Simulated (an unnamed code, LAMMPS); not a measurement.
# Which site? F in place of O in glassy 96B2O3-4CaO (mol %) (117 atoms), part 2 of 3

Aim: make F in place of O at several sites of glassy 96B2O3-4CaO (mol %) (117 atoms), relax each, and compare their energies.

unnamed code; Kohn-Sham DFT, PBE, PAW (set soft_2), plane waves.

The cell: 46 B, 1 Ca and 70 O. The quench rate of 1000 K/ps is orders of magnitude faster than experiment. The network of bonds at the start is that of the classical potential that made the cell. Sampling is at Γ alone, for a cell whose shortest periodic width is 11 Å.

So far. Step 2 (Single point at the start): The r.m.s. force at the start is 0.90 eV/Å. Step 3 (Relaxation): The relaxation converged after 29 steps, 11.2 eV below its start, with a largest force component of 0.043 eV/Å.

### Step 4. Single point at the relaxed geometry

One more single point at the end of the walk gives the fuller output and checks the residual forces.

The input, input.yaml:

```yaml
crystal:
  lattice:
    - [11.13139, 0.0, 0.0]
    - [0.0, 11.13139, 0.0]
    - [0.0, 0.0, 11.13139]
  atoms:
    - { symbol: B, position: [0.34559, 0.05905, 0.76475] }
    - { symbol: B, position: [0.01636, 0.05069, 0.651] }
    - { symbol: B, position: [0.22365, 0.30054, 0.56584] }
    - { symbol: B, position: [0.80504, 0.30945, 0.7286] }
    - { symbol: B, position: [0.53543, 0.20879, 0.23593] }
    - { symbol: B, position: [0.30563, 0.25848, 0.22451] }
    [... 105 atom lines left out ...]
    - { symbol: O, position: [0.90874, 0.71051, 0.466] }
    - { symbol: O, position: [0.78917, 0.42677, 0.02365] }
    - { symbol: O, position: [0.92783, 0.38327, 0.17581] }
    - { symbol: O, position: [0.13717, 0.74468, 0.26038] }
    - { symbol: O, position: [0.42211, 0.31361, 0.82353] }
    - { symbol: O, position: [0.88902, 0.37926, 0.67222] }
kpoints:
  mp_grid: { grid: [1, 1, 1] }
hamiltonian:
  xc: pbe
scf:
  occupations: { method: fermi_dirac, width: 0.05 }
output:
  forces: true
  stress: true
  populations: true
  dos:
    method: { smearing: { sigma: 0.15 } }
    de: 0.1
    projected: { site_lists: { B: [B], Ca: [Ca], O: [O] } }
  eigenvalues: true
  write_density: true
  write_potential: true
  volumetric_format: npy
  elf: true
```

The run is started by

```bash
$ dft run input.yaml --threads 4 --pin off --max-ram 8192MiB --backend cpu --events-out ev --progress --plain --runs-dir out
```

Numbers of over 12 decimals in the logs are rounded to 6 here.

The log of the run:

```text
[...]
Crystal: 117 atoms, lattice volume = 1379.267 Å³
Basis set: ecut = 420 eV, 26961 PW (Γ), exchange–correlation on 150×150×150 points (8 copies of the dense FFT grid, shifted against one another)
Bands: 401, of which v1, the nominal top of the filled ones, is band 284 counted from 1 (283 counted from 0)
Symmetry: 1 space group operations
[...]
k-points: 1
[...]
SCF iter   1: F=—  HF=-48808.148182 eV  |F-HF|=—  |Δ(HF+E_count)|=         —  Δρ=3.69e-3  dr2=1.66e-1  ethr=1.77e-3  ⟨swp⟩=7.0  Hψ=1944  notcnv=0  defer=71
[...]
SCF iter   9: F=-48808.164713 eV  HF=-48808.164713 eV  |F-HF|=1.09e-8  |Δ(HF+E_count)|=   2.53e-8  Δρ=1.13e-6  dr2=1.85e-8  ethr=1.76e-11  ⟨swp⟩=22.0  Hψ=3626  notcnv=0
SCF 1 converged in 9 iterations: F = -48808.164713 eV  dr2 = 1.85e-8
[...]
WARN: The input density's exchange-correlation potential varies sharply where the density is thin. Do not read a vacuum level from v_tot or v_xc, or from such a field of the output density. On a cell that repeats whose density bears no net charge and no dipole along the vacuum's axis use v_es (v_loc + v_h of the components); [...]
SCF converged after 9 iterations
Free energy (F): -48808.164713 eV
[...]
Internal energy: -48808.164713 eV  (E = F + TS)
E sigma→0 (E₀):  -48808.164713 eV
Fermi energy:    3.822067 eV
[...]
--- Forces (eV/Å), atoms counted from 1 ---
  atom   1  B      0.00036037    -0.01852916    -0.00139694
  atom   2  B      0.00288322    -0.00398993     0.00054678
  atom   3  B     -0.00461426     0.01344878     0.00592679
  atom   4  B      0.00500647    -0.00058143     0.00904443
  atom   5  B      0.03634586    -0.00142391    -0.01574792
  atom   6  B      0.00654974    -0.03167031     0.00019809
  atom   7  B      0.00518752     0.00523177    -0.01787367
  atom   8  B     -0.01820426    -0.00498942    -0.01455546
  atom   9  B     -0.00191821     0.01310018     0.01007993
  atom  10  B     -0.00901791    -0.00830851     0.00278840
  atom  11  B      0.02558290     0.00306917     0.00299449
  atom  12  B     -0.00803441     0.00122631    -0.00712499
  atom  13  B     -0.01511725    -0.01201451     0.00217529
  atom  14  B     -0.00536233     0.03336782    -0.02154310
[...]
atom 116  O     -0.00500493    -0.01069921    -0.01528186
  atom 117  O     -0.00025337    -0.00209428    -0.00293795
  max |Σ_I F_I| component: 5.18e-5 eV/Å
--- Stress (GPa, compression-positive) ---
       -3.368463       0.615671       0.746133
        0.615665      -0.615080      -0.480325
        0.746131      -0.480305      -0.875613
  P = ⅓ Tr σ = -1.6197 GPa (-16.197 kbar)
--- Band table (eV) ---
[...]
--- Löwdin populations: 117 sites ---
  site symbol       q [e]
     0      B      2.3753
     1      B      2.3552
     2      B      2.3187
[...]
116      O      6.3687
  spilling = 0.009508 (of n_electrons = 568.000000)
```

Wall time 27 s (4 threads of Arm Neoverse V1, shared host); peak memory 1.8 GiB; 1.7 min of CPU time.

The program notes that the exchange-correlation potential is rough where the density is thin.

Numbers from this run:

```yaml
free_energy: -48808.1647 eV
free_energy_per_atom: -417.1638 eV/atom
scf_cycles: 9
pressure: -1.62 GPa
r_m_s_force_component: 0.01184 eV/Å
longest_force: 0.04961 eV/Å
fermi_energy: 3.822 eV
spacing_of_highest_filled_and_lowest_empty_level: 5.001 eV
spilling_of_the_projection: 0.009508
```

Löwdin charges by element and coordination (they lack the spilled electrons, 0.046 e an atom on average):

```csv
element,coordination,atoms,mean charge (e),spread,least,most
B,all,46,0.669,0.0239,0.615,0.708
B,3,43,0.672,0.0217,0.615,0.708
B,4,3,0.626,0.0063,0.617,0.631
Ca,all,1,1.84,0,1.84,1.84
O,all,70,-0.389,0.0375,-0.547,-0.307
O,2,63,-0.381,0.019,-0.433,-0.342
O,3,7,-0.459,0.0732,-0.547,-0.307
```

Density of states as counts of states in windows of 1 eV (from the Fermi level), total and the larger projections:

```csv
from (eV),to (eV),total,O p,B p
-14,-13,0.0,0.0,0.0
-13,-12,7.7,5.6,0.4
-12,-11,29.3,21.0,2.5
-11,-10,29.7,20.6,5.2
-10,-9,42.1,28.8,10.8
-9,-8,30.8,21.1,8.4
-8,-7,16.9,11.4,4.7
-7,-6,40.6,29.6,9.0
-6,-5,51.8,42.1,7.1
-5,-4,71.0,64.7,3.6
-4,-3,77.3,74.1,1.4
-3,-2,22.8,21.9,0.4
-2,2,0.0,0.0,0.0
2,3,6.8,0.8,3.9
3,4,23.8,3.7,16.2
4,5,40.1,6.3,20.9
```

Between -26 and -14 eV lie 146 more states.

The levels nearest the highest filled one (over half full), pooled over k-points and spins:

```csv
level less the highest filled one (eV),occupation
-0.365,2
-0.324,2
-0.276,2
-0.216,2
-0.161,2
0,2
5.00,0
5.21,0
5.27,0
5.50,0
5.64,0
5.69,0
```

ELF in the bc plane at fractional x = 0.242, with atoms of B and Ca and O within 0.2 Å of it. It is the smooth field of the valence electrons, not physical close to the nuclei.

Ten even steps from '0' (0.00) to '9' (0.85), each cell a mean:
```
0000000000000000000000368988410
0356531000001234431000024542100
2799984100013678874100011000110
4876996100004799973001689830110
3788984100002589841002899982000
1367741000111267422431899992010
2112200003677630378993378840365
6200000015998982796696012210488
6300001225985883587794268851157
2000024641799961158973589984112
0000024651267630013301689985100
4664112453222100124421356763000
9999610112110000356642101210005
9868830000000001367631000000016
7988730000000000124310000000002
4676310001222100000000100000122
4115654225776423444422321001466
5269888448989835888840231001588
2278679449758836966970132000465
0169998338989625977972221000021
0047884115787303799741100121000
0002221001332001355310026997410
0000000000000000011000379989740
0000000000000000000000489758740
```
Columns run along b (11.1 Å), rows up along c (11.1 Å). Atoms in or near the plane, at fractional coordinates: B at (0.49, 0.71), B at (0.66, 0.54), B at (0.69, 0.24), Ca at (0.78, 0.78), O at (0.84, 0.02), O at (0.10, 0.84), O at (0.39, 0.65), O at (0.36, 0.22), O at (0.07, 0.42), O at (0.14, 0.22), O at (0.57, 0.20), O at (0.61, 0.67).

Valence density in the bc plane at fractional x = 0.242, with atoms of B and Ca and O within 0.2 Å of it. It is the smooth field of the valence electrons, not physical close to the nuclei.

Values in e/Å³, 13 rows by 16 columns, each cell a mean:
```
0.1 0.1 0.1 0.0 0.0 0.0 0.0 0.0 0.0 0.0 0.0 0.0 0.4 1.4 0.4 0.1
0.6 3.2 1.3 0.1 0.0 0.0 0.1 0.4 0.4 0.1 0.0 0.1 0.5 0.3 0.1 0.1
0.6 2.8 1.1 0.1 0.0 0.0 0.1 0.8 0.8 0.1 0.1 1.0 4.9 2.5 0.1 0.1
0.2 0.1 0.1 0.0 0.0 0.3 1.0 0.7 0.8 1.9 1.3 0.5 2.3 1.1 0.1 0.2
0.1 0.0 0.0 0.1 0.2 1.8 5.3 1.5 0.8 4.1 2.8 0.4 0.9 0.5 0.1 0.3
0.0 0.0 0.1 0.4 0.7 0.8 1.0 0.2 0.1 0.5 0.7 0.7 2.2 1.3 0.1 0.1
0.6 1.1 0.3 0.2 0.4 0.2 0.0 0.0 0.1 0.4 0.6 0.3 0.3 0.2 0.0 0.1
2.3 4.6 0.6 0.1 0.0 0.0 0.0 0.0 0.1 0.3 0.2 0.1 0.0 0.0 0.0 0.1
0.7 1.1 0.3 0.1 0.1 0.1 0.1 0.1 0.1 0.1 0.1 0.1 0.1 0.0 0.1 0.2
0.4 1.4 3.2 0.9 0.6 2.6 1.8 0.5 1.2 2.0 0.8 0.5 0.3 0.1 0.1 0.4
0.1 0.9 3.2 0.9 0.6 3.1 2.0 0.4 2.2 4.3 0.9 0.3 0.2 0.0 0.0 0.1
0.0 0.1 0.1 0.1 0.1 0.1 0.1 0.0 0.2 0.3 0.1 0.0 0.2 0.5 0.2 0.0
0.0 0.0 0.0 0.0 0.0 0.0 0.0 0.0 0.0 0.0 0.0 0.1 1.3 5.4 1.3 0.1
```
Columns run along b (11.1 Å), rows up along c (11.1 Å). Atoms in or near the plane, at fractional coordinates: B at (0.49, 0.71), B at (0.66, 0.54), B at (0.69, 0.24), Ca at (0.78, 0.78), O at (0.84, 0.02), O at (0.10, 0.84), O at (0.39, 0.65), O at (0.36, 0.22), O at (0.07, 0.42), O at (0.14, 0.22), O at (0.57, 0.20), O at (0.61, 0.67).

Between filled and empty levels lie 5.00 eV (at Γ alone); a semilocal functional tends to put such gaps too low. In a disordered cell it changes from sample to sample, and tail or defect levels can set it. Mean Löwdin charges: B +0.67, Ca +1.84, O -0.39 e (they miss 0.95 % of the electrons, so they add up to more than the cell's charge). The largest share in the top eV of filled states is O p (97 % of the projected weight), and in the lowest eV of empty states B p (72 % of the projected weight).

### Step 5. F on a site of O, site O71

The site has 2 bonded neighbours (B2) at 1.35 Å on average, by cutoffs that count no bonds between two metal atoms or like ions. The change is made in the relaxed cell and the atoms are relaxed again, with spin allowed.

The input, input.yaml:

```yaml
crystal:
  lattice:
    - [11.13139, 0.0, 0.0]
    - [0.0, 11.13139, 0.0]
    - [0.0, 0.0, 11.13139]
  atoms:
    [... atom lines 1 to 67 left out ...]
    - { symbol: O, position: [0.25759, 0.09534, 0.84052] }
    - { symbol: O, position: [0.32013, 0.60645, 0.45652] }
    - { symbol: O, position: [0.80871, 0.15473, 0.27791] }
    - { symbol: F, position: [0.23425, 0.39265, 0.64522], spin: 0.6 }
    - { symbol: O, position: [0.23029, 0.35581, 0.21842] }
    - { symbol: O, position: [0.53998, 0.19922, 0.96024] }
    - { symbol: O, position: [0.63819, 0.81231, 0.95115] }
    [... atom lines 75 to 117 left out ...]
magnetization:
  spin_polarized: true
kpoints:
  mp_grid: { grid: [1, 1, 1] }
hamiltonian:
  xc: pbe
scf:
  occupations: { method: fermi_dirac, width: 0.025 }
  lower_state_search: "off"
output:
  forces: true
  eigenvalues: true
relax:
  f_tol: 0.05
  max_steps: 90
```

The log of the run:

```text
[...]
Crystal: 117 atoms, lattice volume = 1379.267 Å³
Basis set: ecut = 420 eV, 26961 PW (Γ), exchange–correlation on 150×150×150 points (8 copies of the dense FFT grid, shifted against one another)
Bands: 403, of which v1, the nominal top of the filled ones, is band 285 counted from 1 (284 counted from 0)
Symmetry: 1 space group operations
[...]
k-points: 1
[...]
Starting moments: Σ|m| = 1.8 μB on 3 of 117 sites
[...]
SCF iter   1: F=—  HF=-49109.094536 eV  |F-HF|=—  |Δ(HF+E_count)|=         —  Δρ=6.53e-2 (↑6.28e-2 ↓6.53e-2)  dr2=2.72e2  dr2_m=6.65e-1  M=0.965 μB ∫|m|=1.199 μB  β_m=0.30  ethr=3.10e-3  ⟨swp⟩=10.5  Hψ=4177  notcnv=0  defer=123
[...]
spin=Collinear: Resta preconditioning applied to the charge; magnetization (m = ρ↑ − ρ↓) channel mixes plain (no charge-response kernel on spin).
SCF iter   2: F=—  HF=-49057.183808 eV  |F-HF|=—  |Δ(HF+E_count)|=    5.19e1  Δρ=3.21e-2 (↑3.00e-2 ↓3.21e-2)  dr2=5.03e1  dr2_m=6.93e-1  M=-0.040 μB ∫|m|=0.250 μB  β_m=0.30  ethr=3.10e-3  ⟨swp⟩=6.0  Hψ=1989  notcnv=0  defer=214
[...]
spin=Collinear: Kerker preconditioning applied to the charge; magnetization (m = ρ↑ − ρ↓) channel mixes plain (no charge-response kernel on spin).
SCF iter   3: F=—  HF=-49046.598023 eV  |F-HF|=—  |Δ(HF+E_count)|=    1.06e1  Δρ=1.87e-2 (↑1.75e-2 ↓1.87e-2)  dr2=1.32e1  dr2_m=3.52e-1  M=0.975 μB ∫|m|=1.024 μB  β_m=0.30  ethr=3.10e-3  ⟨swp⟩=4.0  Hψ=1540  notcnv=0  defer=219
[...]
SCF iter   7: F=—  HF=-49043.461403 eV  |F-HF|=—  |Δ(HF+E_count)|=   1.17e-1  Δρ=2.00e-3 (↑1.69e-3 ↓2.00e-3)  dr2=1.93e-1  dr2_m=2.80e-2  M=0.994 μB ∫|m|=1.072 μB  β_m=0.30  ethr=8.92e-5  ⟨swp⟩=4.0  Hψ=1371  notcnv=0  defer=214
[...]
spin-set hold released at iteration 7 (site moments contracting): the magnetisation degrees of freedom join the quasi-Newton model from the next iteration; the mixer history was flushed
SCF iter   8: F=—  HF=-49043.486066 eV  |F-HF|=—  |Δ(HF+E_count)|=   2.47e-2  Δρ=1.47e-3 (↑1.35e-3 ↓1.47e-3)  dr2=1.65e-1  dr2_m=1.53e-2  M=0.996 μB ∫|m|=1.084 μB  β_m=0.55  ethr=3.39e-5  ⟨swp⟩=2.5  Hψ=819  notcnv=0  defer=214
[...]
SCF iter  15: F=-49043.546495 eV  HF=-49043.546497 eV  |F-HF|=2.21e-6  |Δ(HF+E_count)|=   3.14e-6  Δρ=9.33e-6 (↑9.33e-6 ↓8.12e-6)  dr2=3.75e-6  dr2_m=7.37e-8  M=0.997 μB ∫|m|=1.135 μB  ethr=2.55e-9  ⟨swp⟩=4.0  Hψ=2749  notcnv=0
SCF 1 converged in 15 iterations: F = -49043.546495 eV  dr2 = 3.75e-6
[...]
relax step   1: F+E_penalty+E_count = -49043.54649525 eV  Δ(F+E_penalty+E_count) = +0.000e0 eV  max|allowed force component| = 4.312e0 eV/Å  Δτ_max = 0.0000 Å  (15 SCF iters, dr2 threshold 6.25e-5 eV, accepted)
[... from here on, the SCF cycles and remarks between the steps are left out ...]
relax step   2: F+E_penalty+E_count = -49044.18725888 eV  Δ(F+E_penalty+E_count) = -6.408e-1 eV  max|allowed force component| = 3.368e0 eV/Å  Δτ_max = 0.1165 Å  (7 SCF iters, dr2 threshold 1.00e-4 eV, accepted)
relax step   3: F+E_penalty+E_count = -49044.80705137 eV  Δ(F+E_penalty+E_count) = -6.198e-1 eV  max|allowed force component| = 2.094e0 eV/Å  Δτ_max = 0.2000 Å  (7 SCF iters, dr2 threshold 1.00e-4 eV, accepted)
relax step   4: F+E_penalty+E_count = -49045.04570490 eV  Δ(F+E_penalty+E_count) = -2.387e-1 eV  max|allowed force component| = 1.482e0 eV/Å  Δτ_max = 0.1311 Å  (6 SCF iters, dr2 threshold 1.00e-4 eV, accepted)
relax step   5: F+E_penalty+E_count = -49045.24768498 eV  Δ(F+E_penalty+E_count) = -2.020e-1 eV  max|allowed force component| = 1.963e0 eV/Å  Δτ_max = 0.1231 Å  (6 SCF iters, dr2 threshold 1.00e-4 eV, accepted)
relax step   6: F+E_penalty+E_count = -49045.38017427 eV  Δ(F+E_penalty+E_count) = -1.325e-1 eV  max|allowed force component| = 1.804e0 eV/Å  Δτ_max = 0.0519 Å  (5 SCF iters, dr2 threshold 1.00e-4 eV, accepted)
relax step   7: F+E_penalty+E_count = -49045.52061510 eV  Δ(F+E_penalty+E_count) = -1.404e-1 eV  max|allowed force component| = 1.204e0 eV/Å  Δτ_max = 0.0875 Å  (5 SCF iters, dr2 threshold 1.00e-4 eV, accepted)
relax step   8: F+E_penalty+E_count = -49045.60075300 eV  Δ(F+E_penalty+E_count) = -8.014e-2 eV  max|allowed force component| = 4.339e-1 eV/Å  Δτ_max = 0.0635 Å  (5 SCF iters, dr2 threshold 1.00e-4 eV, accepted)
relax step   9: F+E_penalty+E_count = -49045.66842582 eV  Δ(F+E_penalty+E_count) = -6.767e-2 eV  max|allowed force component| = 3.156e-1 eV/Å  Δτ_max = 0.0805 Å  (6 SCF iters, dr2 threshold 2.45e-5 eV, accepted)
relax step  10: F+E_penalty+E_count = -49045.70112622 eV  Δ(F+E_penalty+E_count) = -3.270e-2 eV  max|allowed force component| = 3.599e-1 eV/Å  Δτ_max = 0.0643 Å  (6 SCF iters, dr2 threshold 1.29e-5 eV, accepted)
relax step  11: F+E_penalty+E_count = -49045.71711480 eV  Δ(F+E_penalty+E_count) = -1.599e-2 eV  max|allowed force component| = 1.821e-1 eV/Å  Δτ_max = 0.0415 Å  (5 SCF iters, dr2 threshold 6.85e-5 eV, accepted)
relax step  12: F+E_penalty+E_count = -49045.72846726 eV  Δ(F+E_penalty+E_count) = -1.135e-2 eV  max|allowed force component| = 1.356e-1 eV/Å  Δτ_max = 0.0379 Å  (6 SCF iters, dr2 threshold 8.49e-6 eV, accepted)
relax step  13: F+E_penalty+E_count = -49045.73927280 eV  Δ(F+E_penalty+E_count) = -1.081e-2 eV  max|allowed force component| = 1.251e-1 eV/Å  Δτ_max = 0.0360 Å  (6 SCF iters, dr2 threshold 4.71e-6 eV, accepted)
relax step  14: F+E_penalty+E_count = -49045.74867161 eV  Δ(F+E_penalty+E_count) = -9.399e-3 eV  max|allowed force component| = 9.027e-2 eV/Å  Δτ_max = 0.0535 Å  (6 SCF iters, dr2 threshold 8.67e-6 eV, accepted)
relax step  15: F+E_penalty+E_count = -49045.75446252 eV  Δ(F+E_penalty+E_count) = -5.791e-3 eV  max|allowed force component| = 1.120e-1 eV/Å  Δτ_max = 0.0612 Å  (6 SCF iters, dr2 threshold 4.25e-6 eV, accepted)
relax step  16: F+E_penalty+E_count = -49045.75898253 eV  Δ(F+E_penalty+E_count) = -4.520e-3 eV  max|allowed force component| = 6.248e-2 eV/Å  Δτ_max = 0.0257 Å  (5 SCF iters, dr2 threshold 6.54e-6 eV, accepted)
relax step  17: F+E_penalty+E_count = -49045.76272736 eV  Δ(F+E_penalty+E_count) = -3.745e-3 eV  max|allowed force component| = 1.442e-1 eV/Å  Δτ_max = 0.0457 Å  (8 SCF iters, accepted)
relax step  18: F+E_penalty+E_count = -49045.76376184 eV  Δ(F+E_penalty+E_count) = -1.034e-3 eV  max|allowed force component| = 1.025e-1 eV/Å  Δτ_max = 0.0217 Å  (5 SCF iters, dr2 threshold 6.47e-6 eV, accepted)
relax step  19: F+E_penalty+E_count = -49045.76491077 eV  Δ(F+E_penalty+E_count) = -1.149e-3 eV  max|allowed force component| = 7.029e-2 eV/Å  Δτ_max = 0.0863 Å  (6 SCF iters, dr2 threshold 5.31e-6 eV, accepted)
relax step  20: F+E_penalty+E_count = -49045.76734646 eV  Δ(F+E_penalty+E_count) = -2.436e-3 eV  max|allowed force component| = 3.889e-2 eV/Å  Δτ_max = 0.0382 Å  (8 SCF iters, accepted)
SCF converged after 8 iterations
Magnetization: 1.0000 μB (285.0000 up, 284.0000 down)
Absolute magnetization: 1.0381 μB (∫|ρ↑−ρ↓|, with the PAW one-centre terms)
[...]
Per-site moments (μB) at R_I (Å): [(1.1472925284380594e-5, 0.558674), (2.5794564373961635e-6, 0.553956), (0.000616509, 0.549722), (6.367855575393904e-5, 0.563154), (1.9989741453818674e-6, 0.567013), [...]
Free energy (F): -49045.767346 eV
[...]
Internal energy: -49045.767346 eV  (E = F + TS)
E sigma→0 (E₀):  -49045.767346 eV
Fermi energy:    4.738465 eV
[...]
--- Forces (eV/Å), atoms counted from 1 ---
  atom   1  B      0.01718655    -0.01648969     0.00733085
  atom   2  B      0.00325950     0.00434360    -0.00317009
  atom   3  B      0.02025407     0.03889231     0.00442737
  atom   4  B     -0.00082518    -0.00942020    -0.00116971
  atom   5  B     -0.00268260    -0.00245621     0.00959365
  atom   6  B      0.01217762     0.01060772    -0.01173328
  atom   7  B     -0.00322885     0.00293074     0.00114740
  atom   8  B     -0.00309689     0.00260411    -0.00736880
  atom   9  B      0.00681453    -0.01270328    -0.00321768
  atom  10  B     -0.00391879     0.00428116    -0.00172858
  atom  11  B      0.00152095     0.00813010    -0.00082212
  atom  12  B      0.00528525     0.00950347     0.00999008
  atom  13  B     -0.00206941     0.00221843     0.00102155
  atom  14  B     -0.01389915     0.02047366     0.01057405
[...]
atom 116  O      0.00230491    -0.00529028    -0.00172264
  atom 117  O     -0.00188646     0.00234783    -0.00119727
  max |Σ_I F_I| component: 2.43e-5 eV/Å
--- Band table (eV) ---
[...]
--- Relaxed structure (20 steps of the walk, 20 accepted, 0 SCFs on fresh bases) ---
  F+E_penalty+E_count = -49045.76734646 eV   max|allowed force component| = 3.889e-2 eV/Å
  atoms:
    - { symbol: B, position: [0.347991, 0.063479, 0.761037] }
    - { symbol: B, position: [0.016440, 0.052097, 0.651785] }
    - { symbol: B, position: [0.233241, 0.292626, 0.546040] }
    - { symbol: B, position: [0.805505, 0.310070, 0.732146] }
[...]
- { symbol: O, position: [0.892655, 0.378823, 0.679992] }
```

Run time: 12 min. Hardware: 4 threads; peak memory 3 GiB; 49 min of CPU time.

The relaxation converged after 20 steps, 2.22 eV below its start, with a largest force component of 0.039 eV/Å.

Local excerpt of 10 atoms (numbers count through the whole input) about the F atom, after relaxation; x, y, z are measured from there.

```csv
atom,x,y,z,distance (Å),bonds,moment (μB)
F71,0.00,0.00,0.00,0.00,1,0.01
B3,-0.26,-1.14,-0.67,1.35,3,0.00
B7,-0.47,1.46,1.56,2.18,2,0.14
O106,0.87,-1.88,-0.90,2.26,2,0.00
O51,-1.51,-1.35,-1.08,2.30,2,0.00
O87,-0.02,2.47,0.78,2.59,3,0.05
O62,0.27,1.02,2.61,2.81,2,0.03
O69,0.73,2.39,-1.60,2.97,2,0.00
O116,1.74,-0.83,2.44,3.11,2,0.00
B11,-0.13,3.04,-0.63,3.11,4,0.00
```

The column of bonds counts only the pairs O-B within 1.83 Å, O-Ca within 2.83 Å, B-F within 1.72 Å; other neighbours, such as metal atoms beside each other in a compound, aren't counted, and periodic images can show an atom twice.

The largest move is 0.76 Å, by B7.

(Continued in part 3 of 3.)

[Logs are printed without paths, hosts, clocks, repeated set-up lines and the standing remarks that a program may print on its own settings, such as how far it seeks lower states.]

[Hosts, paths, dates, database ids (printed as entryN), source tags and the programs' standing remarks are cut or masked in the printed files.]
